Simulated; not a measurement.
# La on Al(111): change of the work function

How does La on the fcc site change the work function of Al(111) as the layer fills?

Main program and level: unnamed code; plane-wave DFT, PBE, built-in PAW.

### 1. The starting structure

The cell holds 4 atoms: 4 Al. Its edges and angles: a = 2.864 Å, b = 2.864 Å, c = 25.015 Å, α = 90.0°, β = 90.0°, γ = 60.0°. Vacuum lies along c.

### 2. The clean slab

The bare slab comes first, as the zero from which every change is counted. The two lowest layers are held at bulk places and the upper ones relax. The dipole correction removes the false field that a one-sided slab makes across the periodic vacuum, so each face gets a flat vacuum level of its own.

File input.yaml:

```yaml
crystal:
  lattice:
    - [2.8637824638, 0.0, 0.0]
    - [1.4318912319, 2.4801083646, 0.0]
    - [0.0, 0.0, 25.0148057707]
  atoms:
    - { symbol: Al, position: [0.0, 0.0, 0.3597869231] }
    - { symbol: Al, position: [0.3333333333, 0.3333333333, 0.4532623077] }
    - { symbol: Al, position: [0.6666666667, 0.6666666667, 0.5467376923] }
    - { symbol: Al, position: [0.0, 0.0, 0.6402130769] }
kpoints:
  mp_grid: { grid: [12, 12, 1] }
hamiltonian:
  xc: pbe
scf:
  occupations: { method: fermi_dirac, width: 0.1 }
  convergence: { dr2_threshold: 1.0e-08 }
efield:
  axis: 3
  dipole_correction: true
  ramp_position: 0.97
  ramp_width: 0.06
relax:
  f_tol: 0.02
  max_steps: 60
  constraints: [{ sites: [0, 1] }]
output:
  write_potential: true
  write_density: true
  volumetric_format: npy
```

Started as:

```
dft run input.yaml --threads 2 --pin off --max-ram 4096MiB --backend cpu --events-out ev --progress --plain --runs-dir out
```

Numbers of over 12 decimals in the logs are rounded to 6 here.

The program printed:

```text
Engine: dft, x86_64-unknown-linux-gnu
Pseudopotentials: kind: paw
Pseudopotential: Al, paw, valence charge 3, recommended cutoff 420 eV (normal), Al.paw
Functional definition: PBE
  parameter kappa = 0.804
  parameter beta = 0.066725
  exchange = pbe_x(kappa = kappa, mu = beta*pi^2/3)
  correlation = pbe_c(beta = beta)
Crystal: 4 atoms, lattice volume = 177.667 Å³
Basis set: ecut = 420 eV, 3467 PW (Γ), exchange–correlation on 40×40×360 points (8 copies of the dense FFT grid, shifted against one another)
Bands: 10, of which v1, the nominal top of the filled ones, is band 6 counted from 1 (5 counted from 0)
Symmetry: 6 space group operations
k-points: 19 of 144 (time reversal used)
Non-local potential: Al, projectors of the file, l = 0: 2, l = 1: 2, l = 2: 1
PAW form: soft (Blöchl's): semilocal exchange-correlation on the pseudo side does not see the compensation charge
PAW one-centre angular grid: Al, 110 points (default); XC on 64 Gauss nodes
Initial density: superposition of atomic densities (neutral atoms: chi_scale 0, normalization atom), corrected by the library's trained network
Initial wavefunctions: pseudopotential atomic-orbital guess
Functional: x = pbe(κ = 0.804, μ = 0.219515), c = pbe(β = 0.066725)
SCF iter   1: F=—  HF=-2149.281065 eV  |F-HF|=—  |Δ(HF+E_count)|=         —  Δρ=1.37e-3  dr2=4.13e-2  ethr=1.77e-3  p=0.000 e·Å  D=3.75e-14 V/Å  ΔV_dip=-0.00 eV  dr2_dipole=1.23e-6  V_vac-E_F(+/−)=3.96/3.96 eV  ⟨swp⟩=8.2  Hψ=1709  notcnv=0
efield: sawtooth ramp at fractional position 0.9700 (set: `efield.ramp_position`, or a place that a band, a saddle search or an elastic batch's reference lends), width 0.0600; the density the first Hamiltonian is built on has a dipole p = 0.000 e·Å; the dipole correction subtracts the counter field D = 3.75e-14 V/Å, which shifts the + side's vacuum level by -0.00 eV against the − side's; the planar-averaged density in the ramp window peaks in size at 6.8e-6 e/Å³
preconditioner: auto → LDOS  [metal: Δε(μ)=0.035 eV  Ē_g=6.481 eV  σ=0.100 eV  W_gap=0.09  n_scr=12 (ndim 8)  ℏωp=9.7 eV  f_vac=0.517  D(μ)=1.93/eV (n_scr^D=10)  β→1.0]
SCF iter   2: F=—  HF=-2149.278663 eV  |F-HF|=—  |Δ(HF+E_count)|=   2.40e-3  Δρ=4.15e-4  dr2=5.50e-4  ethr=3.44e-4  p=-0.000 e·Å  D=-2.16e-5 V/Å  ΔV_dip=0.00 eV  dr2_dipole=9.76e-7  V_vac-E_F(+/−)=4.05/4.05 eV  ⟨swp⟩=1.4  Hψ=364  notcnv=0
SCF iter   3: F=—  HF=-2149.278781 eV  |F-HF|=—  |Δ(HF+E_count)|=   1.19e-4  Δρ=1.46e-4  dr2=1.74e-4  ethr=4.59e-6  p=-0.000 e·Å  D=-1.13e-5 V/Å  ΔV_dip=0.00 eV  dr2_dipole=2.70e-9  V_vac-E_F(+/−)=4.05/4.05 eV  ⟨swp⟩=2.3  Hψ=349  notcnv=0
SCF iter   4: F=—  HF=-2149.278775 eV  |F-HF|=—  |Δ(HF+E_count)|=   6.07e-6  Δρ=2.72e-5  dr2=6.01e-6  ethr=1.45e-6  p=-0.000 e·Å  D=-4.98e-6 V/Å  ΔV_dip=0.00 eV  dr2_dipole=2.19e-9  V_vac-E_F(+/−)=4.05/4.05 eV  ⟨swp⟩=2.6  Hψ=311  notcnv=0
SCF iter   5: F=—  HF=-2149.278723 eV  |F-HF|=—  |Δ(HF+E_count)|=   5.28e-5  Δρ=8.22e-6  dr2=2.23e-7  ethr=5.01e-8  p=-0.000 e·Å  D=-2.02e-6 V/Å  ΔV_dip=0.00 eV  dr2_dipole=6.39e-11  V_vac-E_F(+/−)=4.05/4.05 eV  ⟨swp⟩=2.3  Hψ=315  notcnv=0
SCF iter   6: F=—  HF=-2149.278723 eV  |F-HF|=—  |Δ(HF+E_count)|=   3.20e-7  Δρ=1.90e-6  dr2=2.67e-8  ethr=1.85e-9  p=-0.000 e·Å  D=-6.64e-7 V/Å  ΔV_dip=0.00 eV  dr2_dipole=1.35e-13  V_vac-E_F(+/−)=4.05/4.05 eV  ⟨swp⟩=2.4  Hψ=314  notcnv=0
SCF iter   7: F=-2149.278723 eV  HF=-2149.278723 eV  |F-HF|=4.16e-9  |Δ(HF+E_count)|=   1.70e-8  Δρ=3.91e-7  dr2=9.26e-10  ethr=8.33e-11  p=-0.000 e·Å  D=-6.76e-8 V/Å  ΔV_dip=0.00 eV  dr2_dipole=4.83e-13  V_vac-E_F(+/−)=4.05/4.05 eV  ⟨swp⟩=9.1  Hψ=1233  notcnv=0
SCF 1 converged in 7 iterations: F = -2149.278723 eV  dr2 = 9.26e-10
  greatest PAW one-centre occupation: 0.462 electrons in one spin orbital (limit 2), on the Al atom at site 0 (counted from 0), in its partial waves of l = 0
relax step   1: F+E_penalty+E_count = -2149.27872285 eV  Δ(F+E_penalty+E_count) = +0.000e0 eV  max|allowed force component| = 1.320e-1 eV/Å  Δτ_max = 0.0000 Å  (7 SCF iters, accepted)
Initial density: handed on by an earlier stage of this run
Initial wavefunctions: those handed on with the density
iter 1 solved again at ethr=3.27e-4 eV; its pass at ethr=3.10e-3 eV (dr2=3.92e-2 eV) is discarded
SCF iter   1: F=—  HF=-2149.285073 eV  |F-HF|=—  |Δ(HF+E_count)|=         —  Δρ=1.34e-3  dr2=3.83e-2  ethr=3.27e-4  p=-0.000 e·Å  D=-6.98e-8 V/Å  ΔV_dip=0.00 eV  dr2_dipole=4.72e-3  V_vac-E_F(+/−)=4.05/4.05 eV  ⟨swp⟩=1.2  Hψ=1170  notcnv=0
efield: sawtooth ramp at fractional position 0.9700 (set: `efield.ramp_position`, or a place that a band, a saddle search or an elastic batch's reference lends), width 0.0600; the density the first Hamiltonian is built on has a dipole p = -0.000 e·Å; the dipole correction subtracts the counter field D = -6.98e-8 V/Å, which shifts the + side's vacuum level by +0.00 eV against the − side's; the planar-averaged density in the ramp window peaks in size at 1.7e-7 e/Å³
preconditioner: auto → LDOS  [metal: Δε(μ)=0.063 eV  Ē_g=6.503 eV  σ=0.100 eV  W_gap=0.15  n_scr=12 (ndim 8)  ℏωp=9.7 eV  f_vac=0.521  D(μ)=1.95/eV (n_scr^D=10)  β→1.0]
SCF iter   2: F=—  HF=-2149.281981 eV  |F-HF|=—  |Δ(HF+E_count)|=   3.09e-3  Δρ=4.25e-4  dr2=1.25e-3  ethr=3.19e-4  p=0.000 e·Å  D=1.79e-7 V/Å  ΔV_dip=-0.00 eV  dr2_dipole=2.59e-4  V_vac-E_F(+/−)=4.03/4.03 eV  ⟨swp⟩=2.1  Hψ=258  notcnv=0
SCF iter   3: F=—  HF=-2149.281849 eV  |F-HF|=—  |Δ(HF+E_count)|=   1.32e-4  Δρ=1.92e-4  dr2=2.96e-4  ethr=1.04e-5  p=0.000 e·Å  D=6.48e-5 V/Å  ΔV_dip=-0.00 eV  dr2_dipole=1.61e-6  V_vac-E_F(+/−)=4.02/4.02 eV  ⟨swp⟩=2.4  Hψ=337  notcnv=0
SCF iter   4: F=—  HF=-2149.281822 eV  |F-HF|=—  |Δ(HF+E_count)|=   2.74e-5  Δρ=2.12e-5  dr2=3.32e-6  ethr=2.46e-6  p=0.000 e·Å  D=8.41e-5 V/Å  ΔV_dip=-0.00 eV  dr2_dipole=8.87e-8  V_vac-E_F(+/−)=4.02/4.02 eV  ⟨swp⟩=2.3  Hψ=272  notcnv=0
SCF iter   5: F=—  HF=-2149.281817 eV  |F-HF|=—  |Δ(HF+E_count)|=   5.24e-6  Δρ=7.09e-6  dr2=1.96e-7  ethr=2.77e-8  p=0.000 e·Å  D=7.28e-5 V/Å  ΔV_dip=-0.00 eV  dr2_dipole=1.98e-8  V_vac-E_F(+/−)=4.02/4.02 eV  ⟨swp⟩=2.4  Hψ=343  notcnv=0
SCF iter   6: F=—  HF=-2149.281817 eV  |F-HF|=—  |Δ(HF+E_count)|=   1.41e-7  Δρ=1.36e-6  dr2=1.12e-8  ethr=1.64e-9  p=0.000 e·Å  D=6.54e-5 V/Å  ΔV_dip=-0.00 eV  dr2_dipole=2.25e-11  V_vac-E_F(+/−)=4.02/4.02 eV  ⟨swp⟩=2.5  Hψ=297  notcnv=0
SCF iter   7: F=-2149.281817 eV  HF=-2149.281817 eV  |F-HF|=2.25e-9  |Δ(HF+E_count)|=   5.34e-9  Δρ=3.43e-7  dr2=9.02e-10  ethr=8.33e-11  p=0.000 e·Å  D=6.31e-5 V/Å  ΔV_dip=-0.00 eV  dr2_dipole=1.78e-13  V_vac-E_F(+/−)=4.02/4.02 eV  ⟨swp⟩=9.1  Hψ=1237  notcnv=0
SCF 2 converged in 7 iterations: F = -2149.281817 eV  dr2 = 9.02e-10
  greatest PAW one-centre occupation: 0.463 electrons in one spin orbital (limit 2), on the Al atom at site 3 (counted from 0), in its partial waves of l = 0
relax step   2: F+E_penalty+E_count = -2149.28181683 eV  Δ(F+E_penalty+E_count) = -3.094e-3 eV  max|allowed force component| = 5.697e-2 eV/Å  Δτ_max = 0.0619 Å  (7 SCF iters, accepted)
SCF iter   1: F=—  HF=-2149.282212 eV  |F-HF|=—  |Δ(HF+E_count)|=         —  Δρ=2.15e-4  dr2=1.06e-3  ethr=4.10e-5  p=0.000 e·Å  D=6.31e-5 V/Å  ΔV_dip=-0.00 eV  dr2_dipole=1.83e-4  V_vac-E_F(+/−)=4.02/4.02 eV  ⟨swp⟩=2.3  Hψ=665  notcnv=0
efield: sawtooth ramp at fractional position 0.9700 (set: `efield.ramp_position`, or a place that a band, a saddle search or an elastic batch's reference lends), width 0.0600; the density the first Hamiltonian is built on has a dipole p = 0.000 e·Å; the dipole correction subtracts the counter field D = 6.31e-5 V/Å, which shifts the + side's vacuum level by -0.00 eV against the − side's; the planar-averaged density in the ramp window peaks in size at 5.2e-8 e/Å³
preconditioner: auto → LDOS  [metal: Δε(μ)=0.068 eV  Ē_g=6.492 eV  σ=0.100 eV  W_gap=0.16  n_scr=12 (ndim 8)  ℏωp=9.7 eV  f_vac=0.520  D(μ)=1.91/eV (n_scr^D=10)  β→1.0]
SCF iter   2: F=—  HF=-2149.282108 eV  |F-HF|=—  |Δ(HF+E_count)|=   1.04e-4  Δρ=1.28e-4  dr2=8.40e-5  ethr=8.83e-6  p=0.000 e·Å  D=7.97e-5 V/Å  ΔV_dip=-0.00 eV  dr2_dipole=8.17e-7  V_vac-E_F(+/−)=4.02/4.02 eV  ⟨swp⟩=1.6  Hψ=363  notcnv=0
SCF iter   3: F=—  HF=-2149.282096 eV  |F-HF|=—  |Δ(HF+E_count)|=   1.24e-5  Δρ=2.29e-5  dr2=9.95e-6  ethr=7.00e-7  p=-0.000 e·Å  D=-1.38e-5 V/Å  ΔV_dip=0.00 eV  dr2_dipole=1.95e-6  V_vac-E_F(+/−)=4.02/4.02 eV  ⟨swp⟩=2.7  Hψ=381  notcnv=0
SCF iter   4: F=—  HF=-2149.282096 eV  |F-HF|=—  |Δ(HF+E_count)|=   4.03e-7  Δρ=5.61e-6  dr2=6.74e-7  ethr=8.29e-8  p=-0.000 e·Å  D=-3.55e-5 V/Å  ΔV_dip=0.00 eV  dr2_dipole=1.17e-7  V_vac-E_F(+/−)=4.02/4.02 eV  ⟨swp⟩=1.4  Hψ=224  notcnv=0
SCF iter   5: F=-2149.282096 eV  HF=-2149.282096 eV  |F-HF|=7.81e-9  |Δ(HF+E_count)|=   4.75e-8  Δρ=9.72e-7  dr2=3.57e-9  ethr=8.33e-11  p=-0.000 e·Å  D=-4.17e-5 V/Å  ΔV_dip=0.00 eV  dr2_dipole=4.95e-10  V_vac-E_F(+/−)=4.02/4.02 eV  ⟨swp⟩=8.5  Hψ=1456  notcnv=0
SCF 3 converged in 5 iterations: F = -2149.282096 eV  dr2 = 3.57e-9
  greatest PAW one-centre occupation: 0.463 electrons in one spin orbital (limit 2), on the Al atom at site 0 (counted from 0), in its partial waves of l = 0
relax step   3: F+E_penalty+E_count = -2149.28209604 eV  Δ(F+E_penalty+E_count) = -2.792e-4 eV  max|allowed force component| = 2.389e-3 eV/Å  Δτ_max = 0.0093 Å  (5 SCF iters, accepted)
NSCF: frozen V_eff on 19 k-points
the band table was solved once a step of the walk had ended and its energy, with any forces and stress, was formed, with the checks that follow a solve (2035 applications of the Hamiltonian). They found nothing against the state; the energy, forces and stress were not computed again (output.eigenvalues in the input reference)
WARN: The input density's exchange-correlation potential varies sharply where the density is thin. Do not read a vacuum level from v_tot or v_xc, or from such a field of the output density. On a cell that repeats whose density bears no net charge and no dipole along the vacuum's axis use v_es (v_loc + v_h of the components); under efield.dipole_correction with no amplitude use v_es + v_field, which holds any external [...]
SCF converged after 5 iterations
Free energy (F): -2149.282096 eV
Harris-Foulkes:  -2149.282096 eV  (|F-HF|=7.81e-9)
Internal energy: -2149.219587 eV  (E = F + TS)
E sigma→0 (E₀):  -2149.250841 eV
Entropy (-TS):   -0.062509 eV (-15.627 meV/atom)
Fermi energy:    0.479266 eV
Dipole field:    D = -0.000073 V/Å  (p = -0.000072 e·Å, saw-weighted, corrected)
Work function:   Φ+ = 4.0205 eV   Φ− = 4.0187 eV
Levels:          The Fermi level and band energies are counted from a zero that moves with the ramp; work functions are not
--- Per-component energies (eV) ---
  E_band       = -44.413710
  E_kinetic    = 87.546439
  E_local      = -3014.590175  (includes V_loc(G=0)·N_el)
  E_nonlocal   = 41.703702
  E_hartree    = 1484.218618
  E_xc         = -156.809171
  E_vxc        = -112.957825  (∫ρ·V_xc dr)
  E_paw        = -1869.225999  (= ΣΔE_a)
  E_vpaw       = -14.554873  (= ΣTr[D̂ρ^β])
  E_aug_tail   = -0.000009  (compensation charges beyond the density's cutoff)
  E_efield     = 0.000000  (sawtooth field / dipole correction)
  E_vefield    = -0.000024  (∫n·V_field dr)
  E_ewald      = 1277.937009
  E_smearing   = -0.062509  (= −TS)
  E_closure    = -0.000000  (closes the sum)
  Σ components = -2149.282096   (vs F -2149.282096, Δ=0.00e0)
--- Forces (eV/Å), atoms counted from 1 ---
  atom   1  Al     0.00000000     0.00000000     0.01001895
  atom   2  Al     0.00000000     0.00000000    -0.01099815
  atom   3  Al     0.00000000     0.00000000    -0.00139928
  atom   4  Al    -0.00000000    -0.00000000     0.00238923
  max |Σ_I F_I| component: 1.08e-5 eV/Å
--- Band table (eV; the first three rows and the last of 19) ---
  k-point 0: bands = ["-10.3221", "-9.2285", "-7.6200", "-5.3461", "-2.8883", "0.0394", "2.5925", "4.0136", "4.4355", "5.4494"]
  k-point 1: bands = ["-10.1555", "-9.0628", "-7.4556", "-5.1818", "-2.7320", "0.1950", "2.7478", "4.1769", "4.6017", "5.6108"]
  k-point 2: bands = ["-9.6568", "-8.5668", "-6.9634", "-4.6912", "-2.2635", "0.6555", "3.1920", "4.6420", "5.0801", "5.6506"]
  k-point 18: bands = ["-2.6054", "-2.5276", "-2.5272", "-1.6010", "-1.5972", "-1.4746", "-0.1635", "-0.1632", "0.8321", "2.3628"]
--- Relaxed structure (3 steps of the walk, 3 accepted, 0 SCFs on fresh bases) ---
  F+E_penalty+E_count = -2149.28209604 eV   max|allowed force component| = 2.389e-3 eV/Å
  atoms:
    - { symbol: Al, position: [0.0, 0.0, 0.3597869231] }
    - { symbol: Al, position: [0.333333, 0.333333, 0.453262] }
    - { symbol: Al, position: [0.666667, 0.666667, 0.544636] }
    - { symbol: Al, position: [0, 0, 0.637923] }
```

Wall time 8 s (2 threads of Intel Xeon Platinum 8259CL at 2.50GHz (Skylake/Cascade Lake), shared host); peak memory 0.43 GiB; 15 s of CPU time.

Relaxation path:

| step | energy less that of the first step (eV) | largest force component (eV/Å) |
| --- | --- | --- |
| 1 | 0.0000 | 0.1320 |
| 2 | -0.0031 | 0.0570 |
| 3 | -0.0034 | 0.0024 |

Forces are held to the 6 operations that the run works with; a distortion that breaks them can't arise in this run.

The atoms that moved most (Å):

| atom | dx | dy | dz | length |
| --- | --- | --- | --- | --- |
| Al4 | 0.000 | 0.000 | -0.057 | 0.057 |
| Al3 | 0.000 | 0.000 | -0.053 | 0.053 |

This step gave:

```yaml
energy_at_zero_smearing: -2149.2508 eV
work_function_upper_face: 4.021 eV
dipole_along_the_normal: -7.22e-5 e·Å
```

Running mean over 2.338 Å of the planar mean; the ramp of the sawtooth is left out. The electron's electrostatic potential energy less the Fermi level by z:

| z (Å) | electron's electrostatic potential energy less the Fermi level (eV) |
| --- | --- |
| 3.5 | 4.02 |
| 4.0 | 4.02 |
| 4.5 | 4.02 |
| 5.0 | 4.01 |
| 5.5 | 3.99 |
| 6.0 | 3.92 |
| 6.5 | 3.69 |
| 7.0 | 2.91 |
| 7.5 | 0.996 |
| 8.0 | -1.37 |
| 8.5 | -3.48 |
| 9.0 | -4.40 |
| 9.5 | -4.56 |
| 10.0 | -4.58 |
| 10.5 | -4.60 |
| 11.0 | -4.61 |
| 11.5 | -4.65 |
| 12.0 | -4.78 |
| 12.5 | -4.81 |
| 13.0 | -4.77 |
| 13.5 | -4.65 |
| 14.0 | -4.62 |
| 14.5 | -4.62 |
| 15.0 | -4.59 |
| 15.5 | -4.56 |
| 16.0 | -4.37 |
| 16.5 | -3.33 |
| 17.0 | -1.17 |
| 17.5 | 1.19 |
| 18.0 | 3.02 |
| 18.5 | 3.72 |
| 19.0 | 3.93 |
| 19.5 | 3.99 |
| 20.0 | 4.01 |
| 20.5 | 4.02 |
| 21.0 | 4.02 |
| 21.5 | 4.02 |

The relaxation took 3 steps and lowered the energy by 0.0034 eV; the largest force on the free atoms ends at 0.0024 eV/Å.

The work function of the upper face is 4.02 eV.

(Continued in part 2 of 3.)

[Logs are printed without paths, hosts, clocks, repeated set-up lines and the standing remarks that a program may print on its own settings, such as how far it seeks lower states.]

[Hosts, paths, dates, database ids (printed as entryN), source tags and the programs' standing remarks are cut or masked in the printed files.]

[Maps of the electrostatic potential energy from the program leave out the sawtooth potential of an applied field or a dipole correction, so their vacuum need not be flat; planar profiles and work functions include it.]
